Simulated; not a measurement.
# Simulated STM of CrSi2P4, 2 layers, AA', part 3 of 3

What would an STM show on CrSi2P4, 2 layers, AA' at several biases?

Plane-wave DFT, PBE-D4, built-in PAW (the session's first sound run).

So far. Step 2 (Relaxing the slab): The lattice constant a goes from 3.480 to 3.364 Å. Step 3 (Images and spectra): Over the biases and setpoints the corrugation runs from 0.020 to 0.28 Å.

**4. A changed input**

Level of this step: plane-wave DFT, PBE-D4, built-in PAW; Tersoff-Hamann images.

A run with a changed input: it repeats the earlier run that gave the images with kpoints.mp_grid.grid from [18, 18, 1] to [5, 5, 1]; its output block differs too.

input.yaml reads:

```yaml
crystal:
  lattice:
    - [3.3643169399, 0.0, 0.0]
    - [-1.6821584699, 2.9135839363, 0.0]
    - [0.0, 0.0, 38.5067059566]
  atoms:
    - { symbol: P, position: [0.0, 0.0, 0.220740772] }
    - { symbol: Si, position: [0.3333333333, 0.6666666667, 0.2484746384] }
    - { symbol: P, position: [0.3333333333, 0.6666666667, 0.3067824309] }
    - { symbol: Cr, position: [0.0, 0.0, 0.3408618601] }
    - { symbol: P, position: [0.3333333333, 0.6666666667, 0.374926352] }
    - { symbol: Si, position: [0.3333333333, 0.6666666667, 0.4331913663] }
    - { symbol: P, position: [0.0, 0.0, 0.4609226367] }
    - { symbol: P, position: [0.3333333333, 0.6666666667, 0.5390773739] }
    - { symbol: Si, position: [0.0, 0.0, 0.5668086443] }
    - { symbol: P, position: [0.0, 0.0, 0.6250736606] }
    - { symbol: Cr, position: [0.3333333333, 0.6666666667, 0.6591381474] }
    - { symbol: P, position: [0.0, 0.0, 0.693217573] }
    - { symbol: Si, position: [0.0, 0.0, 0.7515253656] }
    - { symbol: P, position: [0.3333333333, 0.6666666667, 0.779259228] }
kpoints:
  mp_grid: { grid: [5, 5, 1] }
hamiltonian:
  xc: pbe
  dispersion: d4
scf:
  occupations: { method: fermi_dirac, width: 0.05 }
  convergence: { dr2_threshold: 1.0e-09 }
  n_extra_bands: 22
efield:
  axis: 3
  dipole_correction: true
  ramp_position: 0.97
  ramp_width: 0.06
output:
  band_densities: [{ e_range: [-1.5, 0] }, { e_range: [0, 1.5] }]
  write_potential: true
  write_density: true
  volumetric_format: npy
```

The run is started by

```
> dft run input.yaml --threads 4 --pin off --max-ram 6144MiB --backend cpu --events-out ev --progress --plain --runs-dir out
```

Numbers of over 12 decimals in the logs are rounded to 6 here.

The log of the run:

```text
[...]
Crystal: 14 atoms, lattice volume = 377.451 Å³
Basis set: ecut = 420 eV, 7449 PW (Γ)
Bands: 64, of which v1, the nominal top of the filled ones, is band 42 counted from 1 (41 counted from 0)
Symmetry: 6 space group operations
k-points: 5 of 25 (time reversal used)
[...]
SCF iter   1: F=—  HF=-15352.666612 eV  |F-HF|=—  |Δ(HF+E_count)|=         —  Δρ=4.53e-3  dr2=1.15e-1  ethr=1.77e-3  p=-0.000 e·Å  D=-6.20e-9 V/Å  ΔV_dip=0.00 eV  dr2_dipole=8.34e-8  V_vac-E_F(+/−)=4.69/4.69 eV  ⟨swp⟩=9.0  Hψ=1857  notcnv=0  defer=18
[...]
SCF iter  14: F=-15352.654595 eV  HF=-15352.654595 eV  |F-HF|=2.09e-10  |Δ(HF+E_count)|=  1.64e-11  Δρ=8.85e-8  dr2=2.15e-10  ethr=1.19e-12  p=0.000 e·Å  D=5.44e-7 V/Å  ΔV_dip=-0.00 eV  dr2_dipole=1.44e-10  V_vac-E_F(+/−)=5.06/5.06 eV  ⟨swp⟩=2.0  Hψ=498  notcnv=0
SCF 1 converged in 14 iterations: F = -15352.654595 eV  dr2 = 2.15e-10
[...]
SCF converged after 14 iterations
Free energy (F): -15352.654595 eV
[...]
Internal energy: -15352.650110 eV  (E = F + TS)
E sigma→0 (E₀):  -15352.652353 eV
Entropy (-TS):   -0.004485 eV (-0.320 meV/atom)
Fermi energy:    3.687779 eV
Dipole field:    D = -0.000011 V/Å  (p = -0.000023 e·Å, saw-weighted, corrected)
Work function:   Φ+ = 5.0635 eV   Φ− = 5.0630 eV
[...]
--- Band table (eV; the first three rows and the last of 5) ---
  k-point 0: bands = [... 38 lower, 3.0173, 3.0173, 3.2431, 3.5936, 6.1977, 6.1977, 6.2026, 6.2026, ... 18 higher]
  k-point 1: bands = [... 38 lower, 2.3381, 2.6627, 3.0802, 3.1419, 5.0239, 5.1645, 5.2698, 5.5034, ... 18 higher]
  k-point 2: bands = [... 38 lower, 2.2661, 2.2747, 2.5188, 2.5834, 4.3909, 4.4135, 4.5532, 4.5600, ... 18 higher]
  k-point 4: bands = [... 38 lower, 2.1045, 2.2586, 3.0069, 3.0281, 3.9112, 3.9141, 4.3286, 4.3869, ... 18 higher]
--- Band densities, each state counted as filled ---
  window                                       electrons  max residual (eV)  cut levels
  e_range: [-1.5, 0]                            8.880000             3.9e-6           0
  e_range: [0, 1.5]                             8.640000             1.2e-4           0
```

The job ended after 6.1 s (4 threads of Arm Neoverse V1, shared host; peak memory 0.84 GiB).

```csv
quantity,this run,earlier run,difference
decay constant at -1.5 V (Å⁻¹),1.288,1.287,0.0012
"corrugation at -1.5 V, setpoint from 3.5 Å (Å)",0.1977,0.2022,-0.0045
decay constant at +1.5 V (Å⁻¹),1.083,1.163,-0.080
"corrugation at +1.5 V, setpoint from 3.5 Å (Å)",0.07158,0.1612,-0.090
```

What moves beyond 0.01 in its unit (for the dipole 0.5 % and 5e-5 e·Å, for corrugations under 0.1 Å a tenth of their size): corrugation at +1.5 V, setpoint from 3.5 Å (-0.0896 Å) and decay constant at +1.5 V (-0.0803 Å⁻¹).

The change shows in the results, which are not taken further.

**5. Varying the input**

An input spoilt on purpose, to show how the run answers: it repeats the earlier run that gave the images with efield.axis from 3 to 1, and scf.max_iter set to 75; its output block differs too.

input.yaml: that of step 4 with these lines changed.

```diff
@@ -21,3 +21,3 @@
 kpoints:
-  mp_grid: { grid: [5, 5, 1] }
+  mp_grid: { grid: [18, 18, 1] }
 hamiltonian:
@@ -29,4 +29,5 @@
   n_extra_bands: 22
+  max_iter: 75
 efield:
-  axis: 3
+  axis: 1
   dipole_correction: true
```

The log of the run:

```text
scf.n_extra_bands = 22 over 42 filled bands (N_el = 84.0): the run solves 64 bands
Engine: dft, aarch64-unknown-linux-gnu
Pseudopotentials: kind: paw
Pseudopotential: P, paw, valence charge 5, recommended cutoff 420 eV (normal), P.paw
Pseudopotential: Si, paw, valence charge 4, recommended cutoff 420 eV (normal), Si.paw
Pseudopotential: Cr, paw, valence charge 14, recommended cutoff 420 eV (normal), Cr.paw
Functional definition: PBE
  parameter kappa = 0.804
  parameter beta = 0.066725
  exchange = pbe_x(kappa = kappa, mu = beta*pi^2/3)
  correlation = pbe_c(beta = beta)
Crystal: 14 atoms, lattice volume = 377.451 Å³
Basis set: ecut = 420 eV, 7449 PW (Γ)
Bands: 64, of which v1, the nominal top of the filled ones, is band 42 counted from 1 (41 counted from 0)
Symmetry: 2 space group operations
k-points: 91 of 324 (time reversal used)
Non-local potential: P, projectors of the file, l = 0: 2, l = 1: 2, l = 2: 2
Non-local potential: Si, projectors of the file, l = 0: 2, l = 1: 2, l = 2: 2
Non-local potential: Cr, projectors of the file, l = 0: 3, l = 1: 2, l = 2: 3, l = 3: 1
PAW form: soft (Blöchl's): semilocal exchange-correlation on the pseudo side does not see the compensation charge
PAW one-centre angular grid: P, 110 points (default); XC on 64 Gauss nodes
PAW one-centre angular grid: Si, 110 points (default); XC on 64 Gauss nodes
PAW one-centre angular grid: Cr, 590 points (default); XC on 64 Gauss nodes
Initial density: superposition of atomic densities (neutral atoms: chi_scale 0, normalization atom), corrected by the library's trained network
Initial wavefunctions: pseudopotential atomic-orbital guess
Functional: x = pbe(κ = 0.804, μ = 0.219515), c = pbe(β = 0.066725)
Error: efield: ion 0 (P) at fractional coordinate 0.0000 along the field axis lies inside the sawtooth ramp with 2 of the planes that the density is read on at each end, [0.8867, 0.1133] — the ramp must sit in vacuum (an ion there feels the fictitious reversed slope); set or move the ramp (efield.ramp_position / ramp_width) or move the geometry
```

Wall time 0.42 s (4 threads); peak memory 1 GiB.

The input was rejected at the start.

The program's message: “Error: efield: ion 0 (P) at fractional coordinate 0.0000 along the field axis lies inside the sawtooth ramp with 2 of the planes that the density is read on at each end, [0.8867, 0.1133] — the ramp mu …”

The fault put into the input: the field along an axis without vacuum.

**6. What came out**

| Item | Value |
| --- | --- |
| filled states, sample bias -1 V, setpoint the mean density at 3.5 Å | corrugation 0.13 Å, highest over P |
| filled states, sample bias -1.5 V, setpoint the mean density at 3.5 Å | corrugation 0.20 Å, highest over P |
| filled states, sample bias -2.5 V, setpoint the mean density at 3.5 Å | corrugation 0.28 Å, highest over P |
| empty states, sample bias +1 V, setpoint the mean density at 3.5 Å | corrugation 0.22 Å, highest over P |
| empty states, sample bias +1.5 V, setpoint the mean density at 3.5 Å | corrugation 0.16 Å, highest over P |
| empty states, sample bias +2.5 V, setpoint the mean density at 3.5 Å | corrugation 0.020 Å, highest over P |

What this shows: The bright spots lie over P in the filled states and over P in the empty states, with corrugations from 0.020 to 0.28 Å. Atoms moved by up to 1.4 Å in the relaxation, so the end structure is to be read from its coordinates and not from the name. Between 3 and 5 Å the density falls as exp(−2κz) with κ from 1.06 to 1.40 Å⁻¹, so the current drops by a factor of 8.3 to 16 per ångström. Biases count from the Fermi level of the run, which lies in the gap, so windows that don't reach a band edge give no image. The Tersoff-Hamann model takes an s-wave tip and leaves out forces between tip and sample. The first relaxation ran with spin and lost its moment, and the later runs have none; other magnetic states were not tried. The outer anions sit over the metal atoms, one of several polytypes of such layers and not the lowest for every compound.

[Logs are printed without paths, hosts, clocks, repeated set-up lines and the standing remarks that a program may print on its own settings, such as how far it seeks lower states.]

[Hosts, paths, dates, database ids (printed as entryN), source tags and the programs' standing remarks are cut or masked in the printed files.]
